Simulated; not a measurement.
# Pd(100) / 4 layers LiF / Pd(100): current against voltage, part 2 of 2

Wanted: I(V), the biased transmission and the potential profile of Pd(100) / 4 layers LiF / Pd(100).

unnamed code; plane-wave DFT, PBE+D3(BJ), PAW files; relaxation of a short slab with its lowest layers held; PAW set soft_1 (the session's first sound run).

So far. Step 2 (Relaxation of a short slab): The largest force component on a free atom ends at 0.022 eV/Å, under the tolerance of 0.03, after 6 steps.

### Step 3. The bias sweep

Bulk layers are now laid under and over the relaxed middle, so that the leads repeat exactly. The density is solved on a 7×7 mesh with one point along the slab's normal, since vacuum closes the cell; the transmission takes a finer 20×20 mesh, because tunnelling weighs small parts of the zone. The current is taken at 300 K, and the energy step of 0.036 eV resolves that Fermi function; the density is filled with the wider smearing of 0.1 eV, which the coarser mesh needs. The outer part of each lead acts as a reservoir.

This step: plane-wave DFT, PBE, PAW files; density and current solved under bias between two reservoirs (Landauer), middle relaxed in a short slab, bulk layers laid on; PAW set soft_1.

System of this step: Pd(100) / 4 layers LiF / Pd(100). The cell holds 33 atoms: 25 Pd, 4 F and 4 Li. Cell: a = 2.751 Å, b = 2.751 Å, c = 70.106 Å, α = 90.0°, β = 90.0°, γ = 90.0°. It derives from LiF and Pd. Regions: left lead, 13 atoms (13 Pd); barrier, 8 atoms (4 F and 4 Li); right lead, 12 atoms (12 Pd). Vacuum lies along c.

The input, input.yaml:

```yaml
crystal:
  lattice:
    - [2.7505039575, 0.0, 0.0]
    - [0.0, 2.7505039575, 0.0]
    - [0.0, 0.0, 70.1060337897]
  atoms:
    - { symbol: Pd, position: [0.0, 0.0, 0.0998487523] }
    - { symbol: Pd, position: [0.5, 0.5, 0.1275910149] }
    - { symbol: Pd, position: [0.0, 0.0, 0.1553332775] }
    - { symbol: Pd, position: [0.5, 0.5, 0.1830755401] }
    - { symbol: Pd, position: [0.0, 0.0, 0.2108178027] }
    - { symbol: Pd, position: [0.5, 0.5, 0.2385600653] }
    - { symbol: Pd, position: [0.0, 0.0, 0.2663023279] }
    - { symbol: Pd, position: [0.5, 0.5, 0.2940445905] }
    - { symbol: Pd, position: [0.0, 0.0, 0.3217868531] }
    - { symbol: Pd, position: [0.5, 0.5, 0.3495291158] }
    - { symbol: Pd, position: [0.0, 0.0, 0.3772713784] }
    - { symbol: Pd, position: [0.5, 0.5, 0.4050311242] }
    - { symbol: Pd, position: [0.0, 0.0, 0.4328624518] }
    - { symbol: F, position: [0.0, 0.0, 0.470225335] }
    - { symbol: Li, position: [0.5, 0.5, 0.4698979519] }
    - { symbol: F, position: [0.5, 0.5, 0.4993327683] }
    - { symbol: Li, position: [0.0, 0.0, 0.4993754059] }
    - { symbol: F, position: [0.0, 0.0, 0.528544906] }
    - { symbol: Li, position: [0.5, 0.5, 0.5284496263] }
    - { symbol: F, position: [0.5, 0.5, 0.557628895] }
    - { symbol: Li, position: [0.0, 0.0, 0.5579094467] }
    - { symbol: Pd, position: [0.5, 0.5, 0.594894496] }
    - { symbol: Pd, position: [0.0, 0.0, 0.6227286216] }
    - { symbol: Pd, position: [0.5, 0.5, 0.6504708842] }
    - { symbol: Pd, position: [0.0, 0.0, 0.6782131469] }
    - { symbol: Pd, position: [0.5, 0.5, 0.7059554095] }
    - { symbol: Pd, position: [0.0, 0.0, 0.7336976721] }
    - { symbol: Pd, position: [0.5, 0.5, 0.7614399347] }
    - { symbol: Pd, position: [0.0, 0.0, 0.7891821973] }
    - { symbol: Pd, position: [0.5, 0.5, 0.8169244599] }
    - { symbol: Pd, position: [0.0, 0.0, 0.8446667225] }
    - { symbol: Pd, position: [0.5, 0.5, 0.8724089851] }
    - { symbol: Pd, position: [0.0, 0.0, 0.9001512477] }
kpoints:
  mp_grid: { grid: [7, 7, 1] }
hamiltonian:
  xc: pbe
  pseudopotentials: { kind: paw, paw: { folder: soft_1 } }
scf:
  occupations: { method: fermi_dirac, width: 0.1 }
  max_iter: 80
output:
  current_voltage:
    leads: [[4, 6], [27, 29]]
    bias: [0.25, 0.5, 1.0]
    kmesh: [20, 20]
    de: 0.036
    electrode_ends: [12, 21]
  write_potential: true
  write_density: true
  volumetric_format: npy
  elf: true
```

Started as:

```bash
$ dft run input.yaml --threads 4 --pin off --max-ram 15360MiB --backend cpu --events-out ev --progress --plain --runs-dir out
```

Numbers of over 12 decimals in the logs are rounded to 6 here.

The program printed:

```text
[...]
Crystal: 33 atoms, lattice volume = 530.371 Å³
Basis set: ecut = 420 eV, 10591 PW (Γ)
Bands: 294, of which v1, the nominal top of the filled ones, is band 245 counted from 1 (244 counted from 0)
Symmetry: 8 space group operations
[...]
k-points: 10 of 49
[...]
SCF iter   1: F=—  HF=-178418.464834 eV  |F-HF|=—  |Δ(HF+E_count)|=         —  Δρ=1.59e-1  dr2=1.56e3  ethr=3.10e-3  ⟨swp⟩=6.1  Hψ=10996  notcnv=0  defer=102
[...]
SCF iter  20: F=-178384.948066 eV  HF=-178384.948066 eV  |F-HF|=5.51e-8  |Δ(HF+E_count)|=   8.53e-9  Δρ=1.80e-6  dr2=6.11e-8  ethr=2.04e-11  ⟨swp⟩=14.7  Hψ=12231  notcnv=0
SCF 1 converged in 20 iterations: F = -178384.948066 eV  dr2 = 6.11e-8
[...]
bias +0 V, iteration  1: dr2 3.83e-1 eV, mean Fermi level 13.3646 eV
bias +0 V, iteration  2: dr2 1.66e-2 eV, mean Fermi level 13.3620 eV
bias +0 V, iteration  3: dr2 7.85e-3 eV, mean Fermi level 13.3648 eV
bias +0 V, iteration  4: dr2 1.18e-3 eV, mean Fermi level 13.3633 eV
bias +0 V, iteration  5: dr2 2.74e-4 eV, mean Fermi level 13.3643 eV
bias +0 V, iteration  6: dr2 2.28e-5 eV, mean Fermi level 13.3642 eV
bias +0 V, iteration  7: dr2 5.82e-6 eV, mean Fermi level 13.3642 eV
bias +0 V, iteration  8: dr2 2.10e-6 eV, mean Fermi level 13.3641 eV
bias +0 V, iteration  9: dr2 2.16e-7 eV, mean Fermi level 13.3641 eV
bias +0 V, iteration 10: dr2 3.90e-8 eV, mean Fermi level 13.3641 eV
bias +0.25 V, iteration  1: dr2 9.98e2 eV, mean Fermi level 13.3767 eV
bias +0.25 V, iteration  2: dr2 1.08e2 eV, mean Fermi level 13.3606 eV
bias +0.25 V, iteration  3: dr2 6.23e-2 eV, mean Fermi level 13.3610 eV
bias +0.25 V, iteration  4: dr2 1.81e-2 eV, mean Fermi level 13.3606 eV
bias +0.25 V, iteration  5: dr2 1.29e-3 eV, mean Fermi level 13.3607 eV
bias +0.25 V, iteration  6: dr2 5.89e-5 eV, mean Fermi level 13.3606 eV
bias +0.25 V, iteration  7: dr2 4.50e-6 eV, mean Fermi level 13.3607 eV
bias +0.25 V, iteration  8: dr2 1.50e-6 eV, mean Fermi level 13.3607 eV
bias +0.25 V, iteration  9: dr2 7.09e-7 eV, mean Fermi level 13.3607 eV
bias +0.25 V, iteration 10: dr2 1.37e-7 eV, mean Fermi level 13.3607 eV
bias +0.25 V, iteration 11: dr2 4.48e-8 eV, mean Fermi level 13.3607 eV
bias +0.5 V, iteration  1: dr2 1.20e-5 eV, mean Fermi level 13.3572 eV
bias +0.5 V, iteration  2: dr2 1.29e-5 eV, mean Fermi level 13.3572 eV
bias +0.5 V, iteration  3: dr2 8.34e-7 eV, mean Fermi level 13.3572 eV
bias +0.5 V, iteration  4: dr2 1.39e-6 eV, mean Fermi level 13.3572 eV
bias +0.5 V, iteration  5: dr2 4.23e-8 eV, mean Fermi level 13.3572 eV
bias +1 V, iteration  1: dr2 4.71e-5 eV, mean Fermi level 13.3502 eV
bias +1 V, iteration  2: dr2 2.08e-4 eV, mean Fermi level 13.3500 eV
bias +1 V, iteration  3: dr2 6.00e-5 eV, mean Fermi level 13.3501 eV
bias +1 V, iteration  4: dr2 3.79e-6 eV, mean Fermi level 13.3500 eV
bias +1 V, iteration  5: dr2 4.64e-6 eV, mean Fermi level 13.3500 eV
bias +1 V, iteration  6: dr2 2.41e-6 eV, mean Fermi level 13.3500 eV
bias +1 V, iteration  7: dr2 3.29e-7 eV, mean Fermi level 13.3500 eV
bias +1 V, iteration  8: dr2 1.06e-7 eV, mean Fermi level 13.3500 eV
bias +1 V, iteration  9: dr2 7.10e-8 eV, mean Fermi level 13.3500 eV
transmission: 304 of 3036 steps passed
transmission: 610 of 3036 steps passed
[...]
transmission: 3102 of 3102 steps passed
[...]
SCF converged after 20 iterations
Free energy (F): -178384.948066 eV
[...]
Internal energy: -178383.346343 eV  (E = F + TS)
E sigma→0 (E₀):  -178384.147204 eV
Entropy (-TS):   -1.601724 eV (-48.537 meV/atom)
Fermi energy:    13.359407 eV
[...]
--- Band table (eV; the first three rows and the last of 10) ---
  k-point 0: bands = [... 241 lower, 13.0130, 13.1058, 13.1294, 13.2100, 13.2155, 13.2155, 13.2186, 13.2622, ... 45 higher]
  k-point 1: bands = [... 241 lower, 12.8118, 12.8970, 12.9458, 12.9785, 13.0173, 13.0754, 13.0799, 13.1126, ... 45 higher]
  k-point 2: bands = [... 241 lower, 12.9377, 13.0241, 13.0889, 13.1186, 13.1372, 13.2029, 13.2194, 13.2203, ... 45 higher]
  k-point 9: bands = [... 241 lower, 13.6692, 13.6703, 13.7079, 13.7100, 15.7940, 15.8260, 16.3388, 16.4328, ... 45 higher]
--- Current–voltage curve ---
  leads      : [4, 6] from 7.00 to 30.35 and [27, 29] from 41.71 to 63.11 Å, reservoirs outside 21.86 and 49.49
  electrodes : end at 30.35 and 41.71 Å
  density    : 336 bands, filled at a thermal energy of 1.000e-1 eV; current at 300 K
  bias (V)   current (A)   every other point   every other energy   edges, levels   drop (V)   electrons moved   misfit (meV)   iterations
        +0      0.0000e0            0.0000e0             0.0000e0        0.0000e0     +0.000            0.00e0           80.2   10
     +0.25    8.0139e-11          8.3282e-11           8.0207e-11      3.4367e-11     +0.250           1.13e-3           80.1   11
      +0.5    1.7697e-10          1.7285e-10           1.7722e-10      5.6836e-10     +0.500           2.27e-3           79.9   5
        +1    4.2016e-10          4.4138e-10           4.2030e-10      1.6446e-10     +0.999           4.53e-3           79.7   9
  At 0 V the conductance is 3.3046e-10 S, 4.3682e9 S/m².
```

Elapsed: 30 min, on 4 threads of Arm Neoverse V1, shared host; peak memory 4.6 GiB.

The column dr2 measures how far the density is from self-consistency, as an energy; F and HF (Harris–Foulkes) agree once it is small.

Numbers from this step:

```
free energy                               : -178384.9481 eV
energy at zero smearing                   : -178384.1472 eV
Fermi energy                              : 13.36 eV
conductance at 0 V                        : 4.37e9 S/m²
conductance at 0 V per cell               : 4.27e-6 G₀
current at 0.25 V                         : 8.01e-11 A
voltage drop at 0.25 V                    : 0.2499 V
current at 0.5 V                          : 1.77e-10 A
voltage drop at 0.5 V                     : 0.4998 V
current at 1 V                            : 4.20e-10 A
voltage drop at 1 V                       : 0.9995 V
cell area                                 : 7.565 Å²
I/V at the lowest positive bias, per cell : 4.14e-6 G₀
```

Cell area 7.565 Å². Current through one cell, I against bias:

| bias (V) | current through one cell, I (pA) |
| --- | --- |
| 0.000 | 0 |
| 0.250 | 80.1 |
| 0.500 | 177 |
| 1.000 | 420 |

Curves for up to five of the biases; the window between the two Fermi levels is ±V/2. The transmission per spin, zone mean by energy, zero at the mean Fermi level; read off at these points:

| energy (eV) | 0 V | 0.25 V | 0.5 V | 1 V |
| --- | --- | --- | --- | --- |
| -0.792 | - | - | - | 8.7e-6 |
| -0.720 | - | - | - | 8.6e-6 |
| -0.648 | - | - | - | 8.1e-6 |
| -0.540 | - | - | 1.7e-5 | 7.2e-6 |
| -0.468 | - | - | 1.4e-5 | 5.7e-6 |
| -0.396 | - | 1.2e-5 | 1.3e-5 | 6.4e-6 |
| -0.324 | - | 1.2e-5 | 1.3e-5 | 6.7e-6 |
| -0.252 | 9.2e-6 | 1.0e-5 | 5.8e-6 | 7.1e-6 |
| -0.144 | 7.6e-6 | 4.6e-6 | 5.2e-6 | 6.5e-6 |
| -0.072 | 6.0e-6 | 4.2e-6 | 4.9e-6 | 6.6e-6 |
| 0.000 | 3.6e-6 | 4.4e-6 | 4.5e-6 | 5.6e-6 |
| 0.036 | 3.9e-6 | 4.1e-6 | 4.2e-6 | 5.5e-6 |
| 0.072 | 3.6e-6 | 3.6e-6 | 4.0e-6 | 5.6e-6 |
| 0.144 | 3.3e-6 | 3.4e-6 | 3.7e-6 | 4.9e-6 |
| 0.180 | 3.5e-6 | 3.3e-6 | 3.4e-6 | 4.5e-6 |
| 0.252 | 3.3e-6 | 3.2e-6 | 3.1e-6 | 4.4e-6 |
| 0.324 | - | 3.2e-6 | 3.1e-6 | 4.1e-6 |
| 0.396 | - | 3.1e-6 | 2.9e-6 | 4.1e-6 |
| 0.468 | - | - | 2.6e-6 | 2.9e-6 |
| 0.540 | - | - | 2.7e-6 | 3.0e-6 |
| 0.648 | - | - | - | 2.7e-6 |
| 0.720 | - | - | - | 2.5e-6 |
| 0.792 | - | - | - | 2.5e-6 |

The open channels of the leads at 0 V, zone mean by energy, zero at the Fermi level:

| energy (eV) | channels left | channels right |
| --- | --- | --- |
| -0.288 | 2.31 | 2.31 |
| -0.252 | 2.32 | 2.32 |
| -0.216 | 2.42 | 2.39 |
| -0.180 | 2.49 | 2.54 |
| -0.144 | 2.4 | 2.44 |
| -0.108 | 2.11 | 2.22 |
| -0.072 | 1.86 | 1.96 |
| -0.036 | 1.59 | 1.63 |
| 0.000 | 1.40 | 1.41 |
| 0.036 | 1.23 | 1.22 |
| 0.072 | 1.13 | 1.13 |
| 0.108 | 1.08 | 1.08 |
| 0.144 | 0.922 | 0.932 |
| 0.180 | 0.902 | 0.902 |
| 0.216 | 0.912 | 0.912 |
| 0.252 | 0.723 | 0.723 |
| 0.288 | 0.623 | 0.623 |

The Hartree potential energy less that at 0 V, planar mean by z:

| z (Å) | 0.25 V (eV) | 0.5 V (eV) | 1 V (eV) |
| --- | --- | --- | --- |
| 0.0 | -0.00343 | -0.00648 | -0.0119 |
| 2.5 | 0.0541 | 0.108 | 0.217 |
| 5.0 | 0.109 | 0.218 | 0.435 |
| 7.5 | 0.121 | 0.243 | 0.485 |
| 10.0 | 0.122 | 0.243 | 0.486 |
| 12.5 | 0.122 | 0.243 | 0.486 |
| 15.0 | 0.122 | 0.243 | 0.486 |
| 17.5 | 0.122 | 0.243 | 0.486 |
| 20.0 | 0.121 | 0.242 | 0.484 |
| 22.5 | 0.122 | 0.243 | 0.486 |
| 25.0 | 0.122 | 0.243 | 0.486 |
| 27.5 | 0.122 | 0.243 | 0.486 |
| 30.0 | 0.121 | 0.243 | 0.485 |
| 32.5 | 0.0903 | 0.181 | 0.361 |
| 35.0 | 0.0259 | 0.0517 | 0.103 |
| 37.5 | -0.0434 | -0.0869 | -0.175 |
| 40.0 | -0.108 | -0.215 | -0.430 |
| 42.5 | -0.128 | -0.257 | -0.513 |
| 45.0 | -0.128 | -0.257 | -0.514 |
| 47.5 | -0.128 | -0.257 | -0.514 |
| 50.0 | -0.128 | -0.257 | -0.514 |
| 52.5 | -0.129 | -0.257 | -0.514 |
| 55.0 | -0.128 | -0.257 | -0.514 |
| 57.5 | -0.129 | -0.257 | -0.514 |
| 60.0 | -0.128 | -0.257 | -0.514 |
| 62.5 | -0.129 | -0.257 | -0.513 |
| 65.0 | -0.118 | -0.236 | -0.468 |
| 67.5 | -0.0634 | -0.126 | -0.250 |

Valence density in the ca plane at fractional y = 0.000, with atoms of Pd and F and Li within 0.2 Å of it. It is the smooth field of the valence electrons, not physical close to the nuclei.

Values in units of 1e0 e/Å³, 5 rows by 16 columns, each cell a mean:
```
0.3 0.2 5.5 5.1 0.2 0.3 6.5 4.1 0.4 4.8 0.4 2.1 0.3 4.8 0.6 2.0
0.2 0.2 0.8 0.8 0.2 0.2 0.9 0.6 0.1 0.4 0.1 0.1 0.1 0.4 0.1 0.1
0.2 0.2 0.3 0.3 0.2 0.2 0.3 0.2 0.1 0.1 0.1 0.1 0.1 0.1 0.1 0.1
0.2 0.2 1.8 1.7 0.2 0.2 2.2 1.4 0.2 1.1 0.2 0.2 0.1 1.1 0.2 0.2
0.3 0.2 7.4 7.0 0.2 0.3 8.8 5.6 0.5 7.7 0.6 4.0 0.4 7.5 0.9 3.8
```
Columns run along c (16.0 Å, from fractional 0.34 to 0.57 of the cell), rows up along a (2.8 Å). Atoms in or near the plane, at fractional coordinates: Pd at (0.38, 0.00), Pd at (0.43, 0.00), F at (0.47, 0.00), Li at (0.50, 0.00), F at (0.53, 0.00), Li at (0.56, 0.00).

ELF in the ca plane at fractional y = 0.000, with atoms of Pd and F and Li within 0.2 Å of it. It is the smooth field of the valence electrons, not physical close to the nuclei.

Ten even steps from '0' (0.15 × 1e-1) to '9' (9.58 × 1e-1), each cell a mean:
```
11342342111124323411687772077216877730684001
11234432111123434310478751001004787610010001
12123221211112232210145420000001354200000001
22221122211221122110000000000000000000000001
12222212211221222110012200000000122000000001
11234322111112333210367640000003677410000001
11343342111124334310587871034006878720351001
11332243111124323411675772189317757830896001
```
Columns run along c (16.0 Å, from fractional 0.36 to 0.58 of the cell), rows up along a (2.8 Å). Atoms in or near the plane, at fractional coordinates: Pd at (0.38, 0.00), Pd at (0.43, 0.00), F at (0.47, 0.00), Li at (0.50, 0.00), F at (0.53, 0.00), Li at (0.56, 0.00).

Electrostatic potential energy in the ca plane at fractional y = 0.000, with atoms of Pd and F and Li within 0.2 Å of it. With pseudopotentials it is smooth inside the atoms' cores, unlike the true potential.

Ten even steps from '0' (-44 eV) to '9' (17 eV), each cell a mean:
```
89999830016999997200279973259964489832499744
99999963248999998522589997689987799976899877
99999987789999999877899999999999999999999999
99999999999999999999999999999999999999999999
99999998899999999988999999999999999999999999
99999975468999999644799998899998899998999988
99999841026999997300379984369975689853599855
89999720005999996100169962149853379721389633
```
Columns run along c (16.0 Å, from fractional 0.34 to 0.57 of the cell; values clipped at the 3rd and 97th percentile), rows up along a (2.8 Å). Atoms in or near the plane, at fractional coordinates: Pd at (0.38, 0.00), Pd at (0.43, 0.00), F at (0.47, 0.00), Li at (0.50, 0.00), F at (0.53, 0.00), Li at (0.56, 0.00).

The biased cycles converged, and the potential of a lead differs from one period to the next by at most 80 meV, more than the few hundredths of an eV wanted.

By hand: at 1 V the transmission averages 5.4e-6 per spin between −V/2 and V/2, so I ≈ G0 T V = 7.748×10⁻⁵ S × 5.4e-6 × 1 V = 4.2e-10 A, against 4.2e-10 A from the program's sum.

### Step 4. Differences of the sweep

This step: plane-wave DFT, PBE, PAW files; density and current solved under bias between two reservoirs (Landauer), differences of the sweep; PAW set soft_1.

The dI/dV by differences by bias:

| bias (V) | dI/dV by differences (G0 a cell) |
| --- | --- |
| 0.125 | 4.1e-6 |
| 0.375 | 5.0e-6 |
| 0.750 | 6.3e-6 |

### Step 5. What came out

```json
{"conductance at 0 V": "4.4e9 S/m²", "current density at 0.25 V": "1.06e9 A/m²", "current density at 0.5 V": "2.34e9 A/m²", "current density at 1 V": "5.55e9 A/m²", "voltage drop at 1 V": "0.999 V"}
```

In words: The junction passes 5.6e9 A/m² at 1 V and has a conductance of 4.4e9 S/m² at 0 V. With 4.3e-6 G0 per surface cell the junction is in the tunnelling regime. 99.9 % of the bias falls between the cuts in the two leads at 1 V, the rest at the reservoirs. I/V changes by a factor of 1.3 from 0.25 to 1 V: the curve is superlinear. The leads' potential fails to repeat by up to 80 meV, more than the few hundredths of an eV wanted. The program's estimate of what unresolved edges and levels may hide is 3.2 times the current at worst; it passes a fifth at 0.25, 0.5 and 1 V, so those currents, and ratios taken from them, are uncertain by as much. On every other k-point the current differs by up to 5.0 % (at 1 V), a sign, though no proof, that the mesh serves. A semilocal functional makes the barrier's gap too small, which is expected to leave the current too high. The LiF is strained by -3.4 % in plane.

[Logs are printed without paths, hosts, clocks, repeated set-up lines and the standing remarks that a program may print on its own settings, such as how far it seeks lower states.]

[Hosts, paths, dates, database ids (printed as entryN), source tags and the programs' standing remarks are cut or masked in the printed files.]
